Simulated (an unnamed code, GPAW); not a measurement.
# Cutoff, mesh and smearing for a 10-layer slab of Rh(110), part 2 of 3

Wanted: a convergence study on the slab a 10-layer slab of Rh(110).

GPAW 26.7.0 and the unnamed code; unnamed-code plane waves; slab in vacuum with a dipole correction, relaxation (the session's first sound run).

So far, upper work function (eV): step 2 (relaxing the atoms) 4.64.

### Step 3. The slab's potential

The work function is the vacuum plateau of the electrostatic potential less the Fermi level; a dipole layer lets the two faces have plateaus of their own.

This step: GPAW, PAW setups; slab in vacuum (GPAW 26.7.0).

The input, run.py:

```python
import json
import numpy as np
from ase import Atoms
from gpaw import GPAW, PW

slab = Atoms(
    ['Rh', 'Rh', 'Rh', 'Rh', 'Rh', 'Rh', 'Rh', 'Rh', 'Rh', 'Rh'],
    positions=[
        [1.90000, 1.34350, 8.00000],
        [0.00000, 0.00000, 9.34350],
        [1.90000, 1.34350, 10.68701],
        [0.00000, 0.00000, 12.03051],
        [1.90000, 1.34350, 13.37401],
        [0.00000, 0.00000, 14.75402],
        [1.90000, 1.34350, 16.08867],
        [0.00000, 0.00000, 17.45690],
        [1.90000, 1.34350, 18.85882],
        [0.00000, 0.00000, 20.08180]],
    cell=[[3.8, 0.0, 0.0], [0.0, 2.68701, 0.0], [0.0, 0.0, 28.09153]],
    pbc=[True, True, False])

slab.calc = GPAW(mode=PW(400), xc='PBE', kpts={'size': (8, 12, 1), 'gamma': True},
                 occupations={'name': 'fermi-dirac', 'width': 0.1}, nbands='160%',
                 convergence={'density': 1e-05}, maxiter=200,
                 poissonsolver={'dipolelayer': 'xy'},
                 symmetry={'tolerance': 1e-3}, txt='slab.txt')
result = {}
energy = slab.get_potential_energy()
fermi = slab.calc.get_fermi_level()
v = slab.calc.get_electrostatic_potential().mean((0, 1)) - fermi
n = slab.calc.get_pseudo_density().mean((0, 1))
L = slab.cell[2, 2]
z = np.arange(len(v)) * L / len(v)
low, high = slab.positions[:, 2].min(), slab.positions[:, 2].max()
below, above = np.interp([low - 5.8, high + 5.8], z, v)
slopes = [np.interp(x, z, np.gradient(v, z)) for x in (low - 5.8, high + 5.8)]
eps = np.array([[slab.calc.get_eigenvalues(k, s) for k in range(len(slab.calc.get_ibz_k_points()))]
                for s in range(slab.calc.get_number_of_spins())]) - fermi
top, bottom = eps[eps < 0].max(), eps[eps > 0].min()
dipole = slab.get_dipole_moment()[2]
print(f'energy {energy:.4f} eV, Fermi level {fermi:.4f} eV, dipole {dipole:.5f} e A')
print(f'potential 5.8 A off the faces, from the Fermi level: lower {below:.4f} eV, upper {above:.4f} eV')
print(f'slope of the potential there: lower {slopes[0]:.5f}, upper {slopes[1]:.5f} eV/A')
print(f'nearest levels on the mesh: {top:.4f} and {bottom:.4f} eV')
print('magnetic moment', round(slab.get_magnetic_moment(), 3))
result.update(energy=energy, fermi=fermi, dipole=dipole, below=below, above=above, slopes=slopes, edges=[top, bottom],
              z=z.tolist(), v=v.tolist(), n=n.tolist(), positions=slab.positions.tolist(),
              forces=slab.get_forces(apply_constraint=False).tolist(), moments=slab.get_magnetic_moments().tolist())
json.dump(result, open('result.json', 'w'))
```

Started as:

```bash
$ OMP_NUM_THREADS=1 OPENBLAS_NUM_THREADS=1 python run.py
```

The program printed:

```text
energy -69.6917 eV, Fermi level 3.2445 eV, dipole 0.00186 e A
potential 5.8 A off the faces, from the Fermi level: lower 4.6553 eV, upper 4.6239 eV
slope of the potential there: lower -0.00014, upper 0.00014 eV/A
nearest levels on the mesh: -0.0009 and 0.0024 eV
magnetic moment 0.0
```

Numbers from this step:

* dipole along the normal: 0.001864 e·Å
* levels nearest the Fermi level on the mesh: -8.56e-4, 0.002406 eV from the Fermi level
* upper work function: 4.624 eV
* lower work function: 4.655 eV

The electrostatic potential energy of an electron (without an applied field's), less the Fermi level, planar mean oscillates, so the rows of the table below give means over windows of 1.35 Å about each position, cut where the curve ends. Its maxima inside the range that stand out by 2 % of the span (Å: eV): 8.6: -7.81, 10.0: -8.28, 11.3: -8.30, 12.7: -8.25, 14.0: -7.65, 15.4: -8.40, 16.8: -7.83, 18.1: -7.35, 19.5: -10.1. Its minima: 8.0: -14.6, 9.4: -15.5, 10.7: -15.6, 12.1: -15.5, 13.4: -15.4, 14.8: -15.5, 16.1: -15.5, 17.5: -15.3, 18.8: -15.7, 20.1: -15.0.

Table of electrostatic potential energy of an electron (without an applied field's), less the Fermi level, planar mean by z; means over each step:

```
z (Å)  electrostatic potential energy of an electron (without an applied field's), less the Fermi level, planar mean (eV)
 0.68                                                                                                                4.65
 2.03                                                                                                                4.66
 3.38                                                                                                                4.65
 4.73                                                                                                                4.64
 6.08                                                                                                                4.26
 7.43                                                                                                               -4.96
 8.78                                                                                                               -11.5
10.13                                                                                                               -11.9
11.48                                                                                                               -11.9
12.83                                                                                                               -11.8
14.18                                                                                                               -11.4
15.53                                                                                                               -11.9
16.88                                                                                                               -11.5
18.23                                                                                                               -11.1
19.58                                                                                                               -12.9
20.93                                                                                                               -1.54
22.28                                                                                                                4.43
23.63                                                                                                                4.62
24.98                                                                                                                4.62
26.33                                                                                                                4.62
27.68                                                                                                                4.63
```

The pseudo valence density, planar mean oscillates, so the rows of the table below give means over windows of 1 Å about each position, cut where the curve ends. Its maxima inside the range that stand out by 2 % of the span (Å: e/Å³): 7.9: 1.56, 9.4: 1.68, 10.6: 1.64, 12.1: 1.68, 13.3: 1.66, 14.8: 1.68, 16.0: 1.65, 17.5: 1.67, 18.9: 1.65, 20.0: 1.59. Its minima: 8.7: 0.633, 10.0: 0.614, 11.4: 0.638, 12.7: 0.612, 14.1: 0.604, 15.4: 0.622, 16.9: 0.611, 18.1: 0.574, 19.6: 0.773.

Table of pseudo valence density, planar mean by z; means over each step:

| z (Å) | pseudo valence density, planar mean (e/Å³) |
| --- | --- |
| 4 | 6.5e-5 |
| 5 | 7.8e-4 |
| 6 | 0.0101 |
| 7 | 0.171 |
| 8 | 1.17 |
| 9 | 1.09 |
| 10 | 0.952 |
| 11 | 1.11 |
| 12 | 1.23 |
| 13 | 1.07 |
| 14 | 0.910 |
| 15 | 1.15 |
| 16 | 1.21 |
| 17 | 1.000 |
| 18 | 0.920 |
| 19 | 1.24 |
| 20 | 1.20 |
| 21 | 0.234 |
| 22 | 0.0126 |
| 23 | 9.2e-4 |
| 24 | 7.4e-5 |

Force by atom:

| atom | x (eV/Å) | y (eV/Å) | z (eV/Å) | size |
| --- | --- | --- | --- | --- |
| Rh1 | 0.000 | 0.000 | 0.575 | 0.575 |
| Rh2 | 0.000 | 0.000 | -0.798 | 0.798 |
| Rh3 | 0.000 | 0.000 | -0.265 | 0.265 |
| Rh4 | 0.000 | 0.000 | 0.271 | 0.271 |
| Rh5 | 0.000 | 0.000 | 0.083 | 0.083 |
| Rh6 | 0.000 | 0.000 | -0.007 | 0.007 |
| Rh7 | 0.000 | 0.000 | 0.015 | 0.015 |
| Rh8 | 0.000 | 0.000 | -0.011 | 0.011 |
| Rh9 | 0.000 | 0.000 | 0.026 | 0.026 |
| Rh10 | 0.000 | 0.000 | 0.115 | 0.115 |

The potential is flat to 1.4e-4 eV/Å where it is read, so the vacuum is wide enough. The geometry is the other program's minimum; here the largest force on a free atom is 0.12 eV/Å.

### Step 4. Cutoff 200

The cutoff limits how sharply the smooth valence waves can vary, which tells mostly near the atoms.

Changes to run.py since step 3:

```diff
@@ -21,3 +21,3 @@
 
-slab.calc = GPAW(mode=PW(400), xc='PBE', kpts={'size': (8, 12, 1), 'gamma': True},
+slab.calc = GPAW(mode=PW(200), xc='PBE', kpts={'size': (8, 12, 1), 'gamma': True},
                  occupations={'name': 'fermi-dirac', 'width': 0.1}, nbands='160%',
```

The program printed:

```text
energy -64.3029 eV, Fermi level 3.2768 eV, dipole 0.00186 e A
potential 5.8 A off the faces, from the Fermi level: lower 4.6875 eV, upper 4.6517 eV
slope of the potential there: lower -0.00033, upper -0.00006 eV/A
nearest levels on the mesh: -0.0039 and 0.0008 eV
magnetic moment 0.0
```

The run finished. A setting was moved off its sound value on purpose, so it serves as a test and not as the result.

The fault put into the input: a cutoff under that of the base run: the energy of the cell lies 5.4 eV from the base value (ecut = 200).

Side by side:

| quantity | this run | sound run | difference |
| --- | --- | --- | --- |
| upper work function (eV) | 4.6517 | 4.6239 | 0.0278 |
| lower work function (eV) | 4.6875 | 4.6553 | 0.0322 |

The two runs differ clearly in the lower work function: 4.69 eV against 4.66 eV.

### Step 5. Cutoff 300

The cutoff limits how sharply the smooth valence waves can vary, which tells mostly near the atoms.

Changes to run.py since step 4:

```diff
@@ -21,3 +21,3 @@
 
-slab.calc = GPAW(mode=PW(200), xc='PBE', kpts={'size': (8, 12, 1), 'gamma': True},
+slab.calc = GPAW(mode=PW(300), xc='PBE', kpts={'size': (8, 12, 1), 'gamma': True},
                  occupations={'name': 'fermi-dirac', 'width': 0.1}, nbands='160%',
```

The program printed:

```text
LinAlgError: The leading minor of order 72 of B is not positive definite. The factorization of B could not be completed and no eigenvalues or eigenvectors were computed.
```

The run ended with an error.

The program's message: “LinAlgError: The leading minor of order 72 of B is not positive definite. The factorization of B could not be completed and no eigenvalues or eigenvectors were computed.”

### Step 6. Cutoff 700: ecut = 700

The cutoff limits how sharply the smooth valence waves can vary, which tells mostly near the atoms.

Changes to run.py since step 5:

```diff
@@ -21,3 +21,3 @@
 
-slab.calc = GPAW(mode=PW(300), xc='PBE', kpts={'size': (8, 12, 1), 'gamma': True},
+slab.calc = GPAW(mode=PW(700), xc='PBE', kpts={'size': (8, 12, 1), 'gamma': True},
                  occupations={'name': 'fermi-dirac', 'width': 0.1}, nbands='160%',
```

The program printed:

```text
energy -70.0622 eV, Fermi level 3.2424 eV, dipole 0.00182 e A
potential 5.8 A off the faces, from the Fermi level: lower 4.6528 eV, upper 4.6211 eV
slope of the potential there: lower 0.00007, upper -0.00010 eV/A
nearest levels on the mesh: -0.0007 and 0.0025 eV
magnetic moment 0.0
```

This step gave:

```
dipole along the normal                    : 0.001818 e·Å
levels nearest the Fermi level on the mesh : -7.11e-4, 0.002529 eV from the Fermi level
upper work function                        : 4.621 eV
lower work function                        : 4.653 eV
```

The electrostatic potential energy of an electron (without an applied field's), less the Fermi level, planar mean oscillates, so the rows of the table below give means over windows of 1.36 Å about each position, cut where the curve ends. Its maxima inside the range that stand out by 2 % of the span (Å: eV): 8.6: -8.00, 10.0: -8.25, 11.4: -8.33, 12.7: -8.26, 14.0: -7.64, 15.5: -8.55, 16.8: -7.80, 18.1: -7.26, 19.5: -10.1. Its minima: 8.0: -14.6, 9.3: -15.4, 10.7: -15.6, 12.0: -15.4, 13.4: -15.4, 14.8: -15.5, 16.1: -15.5, 17.4: -15.3, 18.9: -15.8, 20.1: -15.0.

Electrostatic potential energy of an electron (without an applied field's), less the Fermi level, planar mean against z; means over each step:

```
z (Å)  electrostatic potential energy of an electron (without an applied field's), less the Fermi level, planar mean (eV)
 0.68                                                                                                                4.65
 2.04                                                                                                                4.65
 3.40                                                                                                                4.65
 4.76                                                                                                                4.64
 6.12                                                                                                                4.21
 7.48                                                                                                               -5.65
 8.84                                                                                                               -11.5
10.20                                                                                                               -11.9
11.56                                                                                                               -11.9
12.92                                                                                                               -11.8
14.28                                                                                                               -11.4
15.64                                                                                                               -11.9
17.00                                                                                                               -11.5
18.36                                                                                                               -11.3
19.72                                                                                                               -12.5
21.08                                                                                                               0.225
22.44                                                                                                                4.49
23.80                                                                                                                4.62
25.16                                                                                                                4.62
26.52                                                                                                                4.62
27.88                                                                                                                4.62
```

The pseudo valence density, planar mean oscillates, so the rows of the table below give means over windows of 1 Å about each position, cut where the curve ends. Its maxima inside the range that stand out by 2 % of the span (Å: e/Å³): 8.0: 1.64, 9.3: 1.67, 10.8: 1.65, 12.0: 1.69, 13.3: 1.66, 14.8: 1.68, 16.1: 1.67, 17.5: 1.66, 18.9: 1.64, 20.1: 1.66. Its minima: 8.7: 0.617, 10.0: 0.625, 11.4: 0.617, 12.7: 0.613, 14.1: 0.593, 15.4: 0.620, 16.7: 0.610, 18.1: 0.567, 19.4: 0.747.

The pseudo valence density, planar mean by z; means over each step:

z (Å), pseudo valence density, planar mean (e/Å³) and a bar:
```
        4       0.00 
        5       0.00 
        6       0.01 
        7       0.17 ####
        8       1.17 ############################
        9       1.09 ##########################
       10       0.94 #######################
       11       1.12 ###########################
       12       1.23 ##############################
       13       1.07 ##########################
       14       0.90 ######################
       15       1.16 ############################
       16       1.22 ##############################
       17       1.00 ########################
       18       0.92 ######################
       19       1.24 ##############################
       20       1.21 #############################
       21       0.22 #####
       22       0.01 
       23       0.00 
       24       0.00
```

Force by atom:

| atom | x (eV/Å) | y (eV/Å) | z (eV/Å) | size |
| --- | --- | --- | --- | --- |
| Rh1 | 0.000 | 0.000 | 0.584 | 0.584 |
| Rh2 | 0.000 | 0.000 | -0.794 | 0.794 |
| Rh3 | 0.000 | 0.000 | -0.264 | 0.264 |
| Rh4 | 0.000 | 0.000 | 0.272 | 0.272 |
| Rh5 | 0.000 | 0.000 | 0.081 | 0.081 |
| Rh6 | 0.000 | 0.000 | -0.005 | 0.005 |
| Rh7 | 0.000 | 0.000 | 0.012 | 0.012 |
| Rh8 | 0.000 | 0.000 | -0.011 | 0.011 |
| Rh9 | 0.000 | 0.000 | 0.025 | 0.025 |
| Rh10 | 0.000 | 0.000 | 0.103 | 0.103 |

The upper face's work function is 4.621 eV, against 4.624 eV in the first plane-wave PBE run at this geometry.

### Step 7. K mesh 3×4

The mesh in the plane samples the bands: a metal's Fermi level needs it dense, and band edges must lie on it.

Changes to run.py since step 6:

```diff
@@ -21,3 +21,3 @@
 
-slab.calc = GPAW(mode=PW(700), xc='PBE', kpts={'size': (8, 12, 1), 'gamma': True},
+slab.calc = GPAW(mode=PW(400), xc='PBE', kpts={'size': (3, 4, 1), 'gamma': True},
                  occupations={'name': 'fermi-dirac', 'width': 0.1}, nbands='160%',
```

The program printed:

```text
energy -70.5000 eV, Fermi level 3.2024 eV, dipole 0.00220 e A
potential 5.8 A off the faces, from the Fermi level: lower 4.6655 eV, upper 4.6281 eV
slope of the potential there: lower -0.00002, upper 0.00000 eV/A
nearest levels on the mesh: -0.0081 and 0.0062 eV
magnetic moment 0.0
```

The run finished with changed settings (kpts = [3, 4]); it serves as a test.

Side by side:

| quantity | this run | sound run | difference |
| --- | --- | --- | --- |
| upper work function (eV) | 4.6281 | 4.6239 | 0.00428 |
| lower work function (eV) | 4.6655 | 4.6553 | 0.0102 |

### Step 8. K mesh 5×7

The mesh in the plane samples the bands: a metal's Fermi level needs it dense, and band edges must lie on it.

Changes to run.py since step 7:

```diff
@@ -21,3 +21,3 @@
 
-slab.calc = GPAW(mode=PW(400), xc='PBE', kpts={'size': (3, 4, 1), 'gamma': True},
+slab.calc = GPAW(mode=PW(400), xc='PBE', kpts={'size': (5, 7, 1), 'gamma': True},
                  occupations={'name': 'fermi-dirac', 'width': 0.1}, nbands='160%',
```

The program printed:

```text
energy -69.7896 eV, Fermi level 3.2423 eV, dipole 0.00171 e A
potential 5.8 A off the faces, from the Fermi level: lower 4.6568 eV, upper 4.6284 eV
slope of the potential there: lower -0.00018, upper -0.00006 eV/A
nearest levels on the mesh: -0.0063 and 0.0103 eV
magnetic moment 0.0
```

The run finished with changed settings (kpts = [5, 7]); it serves as a test.

The two runs compared:

```
                quantity  this run  sound run  difference
upper work function (eV)    4.6284     4.6239     0.00459
lower work function (eV)    4.6568     4.6553     0.00155
```

### Step 9. K mesh 12×18

The mesh in the plane samples the bands: a metal's Fermi level needs it dense, and band edges must lie on it.

Changes to run.py since step 8:

```diff
@@ -21,3 +21,3 @@
 
-slab.calc = GPAW(mode=PW(400), xc='PBE', kpts={'size': (5, 7, 1), 'gamma': True},
+slab.calc = GPAW(mode=PW(400), xc='PBE', kpts={'size': (12, 18, 1), 'gamma': True},
                  occupations={'name': 'fermi-dirac', 'width': 0.1}, nbands='160%',
```

The program printed:

```text
LinAlgError: The leading minor of order 95 of B is not positive definite. The factorization of B could not be completed and no eigenvalues or eigenvectors were computed.
```

The run ended with an error.

The program's message: “LinAlgError: The leading minor of order 95 of B is not positive definite. The factorization of B could not be completed and no eigenvalues or eigenvectors were computed.”

(Part 2 of 3 ends here.)

[Logs are printed without paths, hosts, clocks, repeated set-up lines and the standing remarks that a program may print on its own settings, such as how far it seeks lower states.]

[Hosts, paths, dates, database ids (printed as entryN), source tags and the programs' standing remarks are cut or masked in the printed files.]
